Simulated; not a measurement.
# VCuNi in the AlB2 type: electron–phonon coupling and resistivity

Wanted: the electron–phonon coupling λ, α²F(ω) and the phonon-limited resistivity of VCuNi in the AlB2 type, on meshes from cheap to dear.

Method: DFT LDA, scalar-relativistic, plane waves, PAW; PAW set soft_1.

The structure was built from a prototype and need not be the compound's stable phase.

## Step 1: Set-up

The structure is hexagonal, space group P-6m2 (No. 187). Conventional cell: a = 3.422 Å, b = 3.422 Å, c = 3.593 Å, α = 90.00°, β = 90.00°, γ = 120.00°. Nearest to V lie 6 Cu at 2.67 Å and 6 Ni at 2.67 Å. Nearest to Cu lie 3 Ni at 1.98 Å and 6 V at 2.67 Å. Nearest to Ni lie 3 Cu at 1.98 Å and 6 V at 2.67 Å. Farther neighbours are not listed.

## Step 2: Rough relaxation

The start is far from rest, so a relaxation with loose thresholds does the first part.

File input.yaml:

```yaml
crystal:
  lattice:
    - [3.42195, 0.0, 0.0]
    - [-1.71097, 2.96349, 0.0]
    - [0.0, 0.0, 3.59305]
  atoms:
    - { symbol: V, position: [0.0, 0.0, 0.0] }
    - { symbol: Cu, position: [0.33333333, 0.66666667, 0.5] }
    - { symbol: Ni, position: [0.66666667, 0.33333333, 0.5] }
kpoints:
  mp_grid: { grid: [6, 6, 6] }
hamiltonian:
  xc: lda
  pseudopotentials: { kind: paw, paw: { folder: soft_1 }, xc_functional: pbe }
scf:
  occupations: { method: gaussian, width: 0.1 }
output:
  forces: true
  stress: true
  eigenvalues: true
relax:
  adjacent_minimum: "off"
  f_tol: 0.05
  max_steps: 80
  cell: { stress_tol: 0.5 }
```

Command:

```console
> dft run input.yaml --threads 4 --pin off --max-ram 12288MiB --backend cpu --events-out ev --progress --plain --runs-dir out
```

Numbers of over 12 decimals in the logs are rounded to 6 here.

Output:

```text
The last accepted step is kept in <dir> (removed where the run ends without a failure and the disk answers)
Engine: dft, aarch64-unknown-linux-gnu
Pseudopotentials: kind: paw
Pseudopotential: V, paw, valence charge 13, recommended cutoff 420 eV (normal), soft_1/V.paw
Pseudopotential: Cu, paw, valence charge 19, recommended cutoff 420 eV (normal), soft_1/Cu.paw
Pseudopotential: Ni, paw, valence charge 18, recommended cutoff 420 eV (normal), soft_1/Ni.paw
Functional definition: SPW92
  exchange = slater_x
  correlation = pw_c
Crystal: 3 atoms, lattice volume = 36.437 Å³
Basis set: ecut = 420 eV, 721 PW (Γ)
Bands: 30, of which v1, the nominal top of the filled ones, is band 25 counted from 1 (24 counted from 0)
Symmetry: 12 space group operations
Space group: P-6m2 (ITA 187), of the structure as read, at distance tolerance 3.3e-5 Å
k-points: 28 of 216 (time reversal used)
Non-local potential: V, projectors of the file, l = 0: 3, l = 1: 2, l = 2: 3, l = 3: 1
Non-local potential: Cu, projectors of the file, l = 0: 3, l = 1: 2, l = 2: 3, l = 3: 1
Non-local potential: Ni, projectors of the file, l = 0: 3, l = 1: 2, l = 2: 3, l = 3: 1
PAW form: soft (Blöchl's): semilocal exchange-correlation on the pseudo side does not see the compensation charge
PAW frozen core: V, regenerated for the run's functional, and the local potential with it (the file was generated under x = pbe(κ = 0.804, μ = 0.219515), c = pbe(β = 0.066725))
PAW frozen core: Cu, regenerated for the run's functional, and the local potential with it (the file was generated under x = pbe(κ = 0.804, μ = 0.219515), c = pbe(β = 0.066725))
PAW frozen core: Ni, regenerated for the run's functional, and the local potential with it (the file was generated under x = pbe(κ = 0.804, μ = 0.219515), c = pbe(β = 0.066725))
PAW one-centre angular grid: V, 590 points (default); XC on 64 Gauss nodes
PAW one-centre angular grid: Cu, 590 points (default); XC on 64 Gauss nodes
PAW one-centre angular grid: Ni, 590 points (default); XC on 64 Gauss nodes
Initial density: superposition of atomic densities (chi_scale 0.1, normalization cell, long waves kept (reshape's long-wave potential 0.00 eV rms))
Initial wavefunctions: pseudopotential atomic-orbital guess
Functional: x = slater, c = lda
SCF iter   1: F=—  HF=-15193.794752 eV  |F-HF|=—  |Δ(HF+E_count)|=         —  Δρ=7.53e-1  dr2=1.66e2  ethr=3.10e-3  ⟨swp⟩=3.4  Hψ=2709  notcnv=0
preconditioner: auto → Kerker (q_TF=auto, 2.876 Å⁻¹)  [metal: Δε(μ)=0.038 eV  Ē_g=4.881 eV  σ=0.100 eV  W_gap=0.21  n_scr=20 (ndim 8)  ℏωp=31.4 eV  f_vac=0.000  D(μ)=7.59/eV (n_scr^D=144)]
SCF iter   2: F=—  HF=-15188.627889 eV  |F-HF|=—  |Δ(HF+E_count)|=    5.17e0  Δρ=3.65e-1  dr2=4.42e1  ethr=3.10e-3  ⟨swp⟩=2.3  Hψ=1915  notcnv=0  defer=1
SCF iter   3: F=—  HF=-15186.857652 eV  |F-HF|=—  |Δ(HF+E_count)|=    1.77e0  Δρ=1.40e-1  dr2=7.81e0  ethr=3.10e-3  ⟨swp⟩=2.4  Hψ=1472  notcnv=0  defer=1
SCF iter   4: F=—  HF=-15186.459178 eV  |F-HF|=—  |Δ(HF+E_count)|=   3.98e-1  Δρ=7.53e-2  dr2=2.70e0  ethr=3.10e-3  ⟨swp⟩=2.4  Hψ=1190  notcnv=0  defer=1
SCF iter   5: F=—  HF=-15186.316698 eV  |F-HF|=—  |Δ(HF+E_count)|=   1.42e-1  Δρ=2.48e-2  dr2=2.96e-1  ethr=3.10e-3  ⟨swp⟩=1.9  Hψ=1082  notcnv=0  defer=1
SCF iter   6: F=—  HF=-15186.282931 eV  |F-HF|=—  |Δ(HF+E_count)|=   3.38e-2  Δρ=5.81e-3  dr2=1.07e-2  ethr=5.92e-4  ⟨swp⟩=2.0  Hψ=1029  notcnv=0  defer=2
SCF iter   7: F=—  HF=-15186.286354 eV  |F-HF|=—  |Δ(HF+E_count)|=   3.42e-3  Δρ=5.93e-3  dr2=6.30e-3  ethr=2.13e-5  ⟨swp⟩=2.0  Hψ=1585  notcnv=0  defer=2
SCF iter   8: F=—  HF=-15186.285196 eV  |F-HF|=—  |Δ(HF+E_count)|=   1.16e-3  Δρ=2.27e-3  dr2=2.14e-3  ethr=1.26e-5  ⟨swp⟩=2.0  Hψ=949  notcnv=0  defer=2
SCF iter   9: F=—  HF=-15186.285005 eV  |F-HF|=—  |Δ(HF+E_count)|=   1.91e-4  Δρ=5.33e-4  dr2=1.20e-4  ethr=4.29e-6  ⟨swp⟩=1.2  Hψ=863  notcnv=0  defer=2
SCF iter  10: F=—  HF=-15186.285013 eV  |F-HF|=—  |Δ(HF+E_count)|=   8.07e-6  Δρ=1.59e-4  dr2=1.03e-5  ethr=2.40e-7  ⟨swp⟩=1.4  Hψ=895  notcnv=0  defer=2
SCF iter  11: F=—  HF=-15186.284994 eV  |F-HF|=—  |Δ(HF+E_count)|=   1.89e-5  Δρ=5.88e-5  dr2=1.08e-6  ethr=2.07e-8  ⟨swp⟩=1.2  Hψ=862  notcnv=0  defer=2
SCF iter  12: F=—  HF=-15186.284994 eV  |F-HF|=—  |Δ(HF+E_count)|=   1.48e-7  Δρ=3.24e-5  dr2=3.09e-7  ethr=2.17e-9  ⟨swp⟩=1.9  Hψ=1078  notcnv=0  defer=2
SCF iter  13: F=-15186.284994 eV  HF=-15186.284994 eV  |F-HF|=9.32e-9  |Δ(HF+E_count)|=   1.33e-8  Δρ=6.00e-6  dr2=9.11e-9  ethr=2.00e-10  ⟨swp⟩=4.3  Hψ=3025  notcnv=0
SCF 1 converged in 13 iterations: F = -15186.284994 eV  dr2 = 9.11e-9
  greatest PAW one-centre occupation: 1.001 electrons in one spin orbital (limit 2), on the Ni atom at site 2 (counted from 0), in its partial waves of l = 1
relax step   1: F+E_penalty+E_count = -15186.28499392 eV  Δ(F+E_penalty+E_count) = +0.000e0 eV  max|allowed force component| = 1.295e-16 eV/Å  Δτ_max = 0.0000 Å  P = +22.391 GPa  Ω = 36.437 Å³  (13 SCF iters, dr2 threshold 1.00e-7 eV, accepted)
Crystal: 3 atoms, lattice volume = 37.753 Å³
Basis set: ecut = 420 eV, 737 PW (Γ)
Initial density: handed on by an earlier stage of this run
Initial wavefunctions: those handed on with the density
iter 1 solved again at ethr=2.83e-4 eV; its pass at ethr=3.10e-3 eV (dr2=1.41e-1 eV) is discarded
SCF iter   1: F=—  HF=-15187.203392 eV  |F-HF|=—  |Δ(HF+E_count)|=         —  Δρ=2.22e-2  dr2=1.44e-1  ethr=2.83e-4  ⟨swp⟩=2.0  Hψ=4932  notcnv=0
preconditioner: auto → Kerker (q_TF=auto, 2.859 Å⁻¹)  [metal: Δε(μ)=0.006 eV  Ē_g=4.765 eV  σ=0.100 eV  W_gap=0.03  n_scr=20 (ndim 8)  ℏωp=30.8 eV  f_vac=0.000  D(μ)=7.21/eV (n_scr^D=144)]
SCF iter   2: F=—  HF=-15187.187643 eV  |F-HF|=—  |Δ(HF+E_count)|=   1.57e-2  Δρ=7.19e-3  dr2=2.02e-2  ethr=2.83e-4  ⟨swp⟩=2.3  Hψ=1201  notcnv=0
SCF iter   3: F=—  HF=-15187.184361 eV  |F-HF|=—  |Δ(HF+E_count)|=   3.28e-3  Δρ=3.61e-3  dr2=6.31e-3  ethr=4.05e-5  ⟨swp⟩=2.0  Hψ=1187  notcnv=0
SCF iter   4: F=—  HF=-15187.184083 eV  |F-HF|=—  |Δ(HF+E_count)|=   2.78e-4  Δρ=1.67e-3  dr2=8.00e-4  ethr=1.26e-5  ⟨swp⟩=2.0  Hψ=1146  notcnv=0
SCF iter   5: F=—  HF=-15187.184061 eV  |F-HF|=—  |Δ(HF+E_count)|=   2.14e-5  Δρ=1.05e-3  dr2=2.11e-4  ethr=1.60e-6  ⟨swp⟩=2.1  Hψ=1354  notcnv=0
SCF iter   6: F=—  HF=-15187.184013 eV  |F-HF|=—  |Δ(HF+E_count)|=   4.83e-5  Δρ=1.93e-4  dr2=1.80e-5  ethr=4.22e-7  ⟨swp⟩=2.0  Hψ=1272  notcnv=0
SCF iter   7: F=—  HF=-15187.184012 eV  |F-HF|=—  |Δ(HF+E_count)|=   8.65e-7  Δρ=1.56e-4  dr2=6.28e-6  ethr=3.60e-8  ⟨swp⟩=2.0  Hψ=1485  notcnv=0
[...]
relax step   5: F+E_penalty+E_count = -15188.65600102 eV  Δ(F+E_penalty+E_count) = -4.364e-1 eV  max|allowed force component| = 6.014e-17 eV/Å  Δτ_max = 0.0000 Å  P = -1.099 GPa  Ω = 35.520 Å³  energy of the carried Pulay correction = +4.094e-5 eV  (7 SCF iters, dr2 threshold 3.00e-7 eV, accepted)
relax step   6: F+E_penalty+E_count = -15189.08640468 eV  Δ(F+E_penalty+E_count) = -4.304e-1 eV  max|allowed force component| = 5.089e-17 eV/Å  Δτ_max = 0.0000 Å  P = +0.118 GPa  Ω = 34.290 Å³  energy of the carried Pulay correction = +1.124e-3 eV  (7 SCF iters, dr2 threshold 3.00e-7 eV, accepted)
relax step   7: F+E_penalty+E_count = -15189.46161289 eV  Δ(F+E_penalty+E_count) = -3.752e-1 eV  max|allowed force component| = 4.250e-17 eV/Å  Δτ_max = 0.0000 Å  P = +2.457 GPa  Ω = 33.046 Å³  energy of the carried Pulay correction = +2.268e-3 eV  (7 SCF iters, dr2 threshold 3.00e-7 eV, accepted)
relax step   8: F+E_penalty+E_count = -15189.59202729 eV  Δ(F+E_penalty+E_count) = -1.304e-1 eV  max|allowed force component| = 3.161e-17 eV/Å  Δτ_max = 0.0000 Å  P = -9.101 GPa  Ω = 33.819 Å³  energy of the carried Pulay correction = +1.226e-3 eV  (8 SCF iters, dr2 threshold 3.00e-7 eV, accepted)
relax step   9: F+E_penalty+E_count = -15189.62353718 eV  Δ(F+E_penalty+E_count) = -3.151e-2 eV  max|allowed force component| = 2.005e-17 eV/Å  Δτ_max = 0.0000 Å  P = +2.374 GPa  Ω = 32.370 Å³  energy of the carried Pulay correction = +2.805e-3 eV  (7 SCF iters, dr2 threshold 3.00e-7 eV, accepted)
relax step  10: F+E_penalty+E_count = -15189.62642336 eV  Δ(F+E_penalty+E_count) = -2.886e-3 eV  max|allowed force component| = 2.988e-17 eV/Å  Δτ_max = 0.0000 Å  P = -0.049 GPa  Ω = 32.686 Å³  energy of the carried Pulay correction = +2.468e-3 eV  (6 SCF iters, dr2 threshold 3.00e-7 eV, accepted)
relax step  11: F+E_penalty+E_count = -15189.72013116 eV  Δ(F+E_penalty+E_count) = -9.371e-2 eV  max|allowed force component| = 2.949e-17 eV/Å  Δτ_max = 0.0000 Å  P = +4.139 GPa  Ω = 32.686 Å³  stress off target by 6.29e0 GPa  SCF on the basis re-selected at this cell (its energy is not comparable with the rows above)  (7 SCF iters)
relax step  12: F+E_penalty+E_count = -15189.73380783 eV  Δ(F+E_penalty+E_count) = -1.368e-2 eV  max|allowed force component| = 1.195e-17 eV/Å  Δτ_max = 0.0000 Å  P = +0.899 GPa  Ω = 33.109 Å³  energy of the carried Pulay correction = -3.359e-4 eV  (6 SCF iters, dr2 threshold 3.00e-7 eV, accepted)
relax step  13: F+E_penalty+E_count = -15189.73445634 eV  Δ(F+E_penalty+E_count) = -6.485e-4 eV  max|allowed force component| = 2.005e-17 eV/Å  Δτ_max = 0.0000 Å  P = +0.058 GPa  Ω = 33.226 Å³  energy of the carried Pulay correction = -4.287e-4 eV  (6 SCF iters, dr2 threshold 3.00e-7 eV, accepted)
iter 1 solved again at ethr=6.23e-9 eV; its pass at ethr=3.10e-3 eV (dr2=3.11e-6 eV) is discarded
SCF iter   1: F=—  HF=-15189.734987 eV  |F-HF|=—  |Δ(HF+E_count)|=         —  Δρ=3.86e-4  dr2=1.21e-6  ethr=6.23e-9  ⟨swp⟩=3.4  Hψ=5287  notcnv=0
preconditioner: auto → none  [metal: Δε(μ)=0.033 eV  Ē_g=5.339 eV  σ=0.100 eV  W_gap=0.18  n_scr=8 (ndim 8)  ℏωp=32.8 eV  f_vac=0.000  D(μ)=2.77/eV (n_scr^D=32)]
SCF iter   2: F=—  HF=-15189.735002 eV  |F-HF|=—  |Δ(HF+E_count)|=   1.56e-5  Δρ=1.95e-4  dr2=3.73e-7  ethr=2.41e-9  ⟨swp⟩=1.0  Hψ=840  notcnv=0
SCF iter   3: F=—  HF=-15189.735007 eV  |F-HF|=—  |Δ(HF+E_count)|=   5.21e-6  Δρ=2.40e-5  dr2=8.47e-8  ethr=7.45e-10  ⟨swp⟩=2.0  Hψ=986  notcnv=0
iter 4 did not close the SCF: its close was put off for the readings that it lacked (scf_convergence_deferred on its scf_iter line)
SCF iter   4: F=-15189.735007 eV  HF=-15189.735007 eV  |F-HF|=3.34e-9  |Δ(HF+E_count)|=   6.00e-9  Δρ=4.90e-6  dr2=2.22e-10  ethr=1.69e-10  ⟨swp⟩=2.1  Hψ=1163  notcnv=0
iter 5 did not close the SCF: its close was put off for the readings that it lacked (scf_convergence_deferred on its scf_iter line)
SCF iter   5: F=-15189.735007 eV  HF=-15189.735007 eV  |F-HF|=7.28e-12  |Δ(HF+E_count)|=   3.32e-9  Δρ=3.96e-7  dr2=8.83e-12  ethr=1.00e-12  ⟨swp⟩=1.8  Hψ=1172  notcnv=0
SCF iter   6: F=-15189.735007 eV  HF=-15189.735007 eV  |F-HF|=7.28e-12  |Δ(HF+E_count)|=  1.09e-11  Δρ=8.35e-8  dr2=1.00e-12  ethr=1.00e-12  ⟨swp⟩=2.0  Hψ=2166  notcnv=0
SCF 14 converged in 6 iterations: F = -15189.735007 eV  dr2 = 1.00e-12
relax step  14: F+E_penalty+E_count = -15189.73500735 eV  Δ(F+E_penalty+E_count) = -5.510e-4 eV  max|allowed force component| = 2.159e-17 eV/Å  Δτ_max = 0.0000 Å  P = +0.085 GPa  Ω = 33.226 Å³  stress off target by 1.10e-1 GPa  SCF on the basis re-selected at this cell (its energy is not comparable with the rows above)  (6 SCF iters)
basis re-selected at this cell: Δ(F+E_penalty+E_count) = -5.510e-4 eV, ΔP = +0.027 GPa vs the last step (what re-selecting the basis moved, of the pressure what is left beyond the Pulay correction that the steps carried, after the strain that the cell walked since its last selection, with what the two solves' SCF thresholds leave and, on support functions, any second-order correction that the steps lacked; it is no measure of the basis error at this ecutwfc). The dense FFT grid was sized anew with the basis: this SCF ran on 27×27×16 points, the steps before it on 27×27×18, so part of this shift can come from that change (see relax.cell in the input reference). [rest of the remark cut]
SCF converged after 6 iterations
Free energy (F): -15189.735007 eV
Harris-Foulkes:  -15189.735007 eV  (|F-HF|=7.28e-12)
Internal energy: -15189.721148 eV  (E = F + TS)
E sigma→0 (E₀):  -15189.728078 eV
Entropy (-TS):   -0.013859 eV (-4.620 meV/atom)
Fermi energy:    18.351559 eV
--- Per-component energies (eV) ---
  E_band       = -735.202140
  E_kinetic    = 905.486291
  E_local      = -8255.281842  (includes V_loc(G=0)·N_el)
  E_nonlocal   = 860.779340
  E_hartree    = 3842.624181
  E_xc         = -298.846624
  E_vxc        = -384.714196  (∫ρ·V_xc dr)
  E_paw        = -4405.401209  (= ΣΔE_a)
  E_vpaw       = -1546.722802  (= ΣTr[D̂ρ^β])
  E_aug_tail   = 0.002624  (compensation charges beyond the density's cutoff)
  E_ewald      = -7840.313841
  E_core_change = 1.229932  (= ΣΔE_core)
  E_smearing   = -0.013859  (= −TS)
  E_closure    = -0.000000  (closes the sum)
  Σ components = -15189.735007   (vs F -15189.735007, Δ=0.00e0)
--- Forces (eV/Å), atoms counted from 1 ---
  atom   1  V      0.00000000     0.00000000    -0.00000000
  atom   2  Cu    -0.00000000     0.00000000     0.00000000
  atom   3  Ni     0.00000000    -0.00000000     0.00000000
  max |Σ_I F_I| component: 4.63e-18 eV/Å
--- Stress (GPa, compression-positive) ---
        0.110357       0.000000      -0.000000
        0.000000       0.110357       0.000000
       -0.000000       0.000000       0.034142
  P = ⅓ Tr σ = 0.0850 GPa (0.850 kbar)
--- Band table (eV; the first three rows and the last of 28) ---
  k-point 0: bands = [... 21 lower, 17.0254, 17.2342, 17.2342, 17.4914, 17.4914, 21.0293, 21.0293, 24.9734, ... 1 higher]
  k-point 1: bands = [... 21 lower, 16.8343, 16.8343, 17.9650, 18.3151, 18.3151, 20.2120, 20.2120, 25.5218, ... 1 higher]
  k-point 2: bands = [... 21 lower, 16.2776, 17.0700, 19.2727, 19.2727, 19.5849, 19.5849, 19.9639, 25.2275, ... 1 higher]
  k-point 27: bands = [... 21 lower, 17.4625, 17.7582, 18.2445, 18.3839, 18.7975, 20.9179, 21.4109, 22.6602, ... 1 higher]
--- Relaxed structure (12 steps of the walk, 12 accepted, 2 SCFs on fresh bases) ---
  F+E_penalty+E_count = -15189.73500735 eV   max|allowed force component| = 2.159e-17 eV/Å   (the final SCF, on the basis selected at the relaxed cell)
  cell:  # Å, volume = 33.2262 Å³
    - [4.010993, -3.383670001598292e-6, 0]
    - [-2.005493, 3.473623, 9.001025116357089e-18]
    - [0, 1.0913175620393226e-17, 2.384768]
  atoms:
    - { symbol: V, position: [0, 0, 0] }
    - { symbol: Cu, position: [0.333333, 0.666667, 0.500000] }
    - { symbol: Ni, position: [0.666667, 0.333333, 0.500000] }
```

Run time: 14 s. Hardware: 4 threads of Arm Neoverse V2, shared host; peak memory 0.4 GiB.

This run has no spin polarisation, although Ni and V can carry a moment.

Relaxation path:

```
step  energy less that of the first step (eV)  largest force component (eV/Å)  pressure (GPa)  volume (Å³)
   1                                   0.0000                          0.0000           22.39        36.44
   2                                  -0.8990                          0.0000            5.57        37.75
   3                                  -1.4519                          0.0000            0.31        37.50
   4                                  -1.9346                          0.0000           -1.44        36.65
   5                                  -2.3710                          0.0000           -1.10        35.52
   6                                  -2.8014                          0.0000            0.12        34.29
   7                                  -3.1766                          0.0000            2.46        33.05
   8                                  -3.3070                          0.0000           -9.10        33.82
   9                                  -3.3385                          0.0000            2.37        32.37
  10                                  -3.3414                          0.0000           -0.05        32.69
 11*                                  -3.4351                          0.0000            4.14        32.69
  12                                  -3.4488                          0.0000            0.90        33.11
  13                                  -3.4495                          0.0000            0.06        33.23
 14*                                  -3.4500                          0.0000            0.08        33.23
```

Relaxation steps marked * repeat the geometry before them on a plane-wave basis chosen anew for their cell, so energy and pressure can jump there.

The run keeps the 12 symmetry operations that it works with, so distortions that break them were not tested.

```
     cell as run  before  after   change
           a (Å)   3.422  4.011  +17.2 %
           b (Å)   3.422  4.011  +17.2 %
           c (Å)   3.593  2.385  -33.6 %
volume (Å³/atom)   12.15  11.08   -8.8 %
```

Final coordinates:

```xyz
3
Lattice="4.0110 0.0000 0.0000 -2.0055 3.4736 0.0000 0.0000 0.0000 2.3848" Properties=species:S:1:pos:R:3 pbc="T T T"
V     0.0000    0.0000    0.0000
Cu    0.0000    2.3157    1.1924
Ni    2.0055    1.1579    1.1924
```

Numbers from this step:

| Quantity | Value |
| --- | --- |
| pressure | 0.08495 GPa |
| volume per atom | 11.08 Å³/atom |
| metallic on mesh | yes |
| gap on the k-mesh | 0 eV |

The largest force is now zero by symmetry and the largest stress component 0.11 GPa.

## Step 3: Relaxing cell and atoms

The structure is brought to rest under this functional.

input.yaml, the sections that differ from step 2:

```yaml
crystal:
  lattice:
    - [4.0109926957, -3.3837e-06, 0.0]
    - [-2.0054934175, 3.4736232607, 0.0]
    - [0.0, 0.0, 2.3847678544]
  atoms:
    - { symbol: V, position: [0.0, 0.0, 0.0] }
    - { symbol: Cu, position: [0.3333333333, 0.6666666667, 0.5] }
    - { symbol: Ni, position: [0.6666666667, 0.3333333333, 0.5] }
kpoints:
  mp_grid: { grid: [9, 9, 12] }
relax:
  adjacent_minimum: "off"
  f_tol: 0.005
  max_steps: 80
  cell: { stress_tol: 0.05 }
# hamiltonian, scf, output: as in step 2
```

Output:

```text
[the first part of the log is left out]
  E_paw        = -4404.955328  (= ΣΔE_a)
  E_vpaw       = -1545.926604  (= ΣTr[D̂ρ^β])
  E_aug_tail   = 0.002479  (compensation charges beyond the density's cutoff)
  E_ewald      = -7842.654650
  E_core_change = 1.229932  (= ΣΔE_core)
  E_smearing   = -0.011574  (= −TS)
  E_closure    = -0.000000  (closes the sum)
  Σ components = -15189.755693   (vs F -15189.755693, Δ=0.00e0)
[...]
--- Stress (GPa, compression-positive) ---
       -0.004422      -0.000000       0.000000
       -0.000000      -0.004422       0.000000
        0.000000       0.000000      -0.001174
  P = ⅓ Tr σ = -0.0033 GPa (-0.033 kbar)
--- Band table (eV; the first three rows and the last of 84) ---
[...]
--- Relaxed structure (3 steps of the walk, 3 accepted, 1 SCFs on fresh bases) ---
[...]
cell:  # Å, volume = 33.1960 Å³
    - [4.005335, -3.3789157675130517e-6, 0]
    - [-2.002665, 3.468724, 0]
    - [0, 0, 2.389340]
  atoms:
    - { symbol: V, position: [0, 0, 0.0] }
    - { symbol: Cu, position: [0.333333, 0.666667, 0.5] }
    - { symbol: Ni, position: [0.666667, 0.333333, 0.5] }
```

It took 9 s on 4 threads; peak memory 0.46 GiB; 34 s of CPU time.

Step by step:

```
step  energy less that of the first step (eV)  largest force component (eV/Å)  pressure (GPa)  volume (Å³)
   1                                   0.0000                          0.0000           -0.23        33.23
   2                                  -0.0002                          0.0000           -0.07        33.20
   3                                  -0.0003                          0.0000            0.00        33.20
   4                                  -0.0003                          0.0000            0.00        33.20
```

The log counts 1 steps on a newly chosen plane-wave basis, not all of them marked here; energy and pressure can jump at such steps.

```
conventional cell, symmetrised  before  after  change
                         a (Å)   4.011  4.005  -0.1 %
                         b (Å)   4.011  4.005  -0.1 %
                         c (Å)   2.385  2.389  +0.2 %
              volume (Å³/atom)   11.08  11.07  -0.1 %
```

The relaxed structure:

```
V Cu Ni
1.0
     4.00534    0.00000    0.00000
    -2.00266    3.46872    0.00000
     0.00000    0.00000    2.38934
V Cu Ni
1 1 1
Cartesian
  0.0000 0.0000 0.0000
  0.0000 2.3125 1.1947
  2.0027 1.1562 1.1947
```

Numbers from this step:

- pressure: -0.003340 GPa
- volume per atom: 11.07 Å³/atom

The largest force is now zero by symmetry and the largest stress component 0.0044 GPa.

(Part 1 of 4 ends here.)

[Logs are printed without paths, hosts, clocks, repeated set-up lines and the standing remarks that a program may print on its own settings, such as how far it seeks lower states.]

[Hosts, paths, dates, database ids (printed as entryN), source tags and the programs' standing remarks are cut or masked in the printed files.]
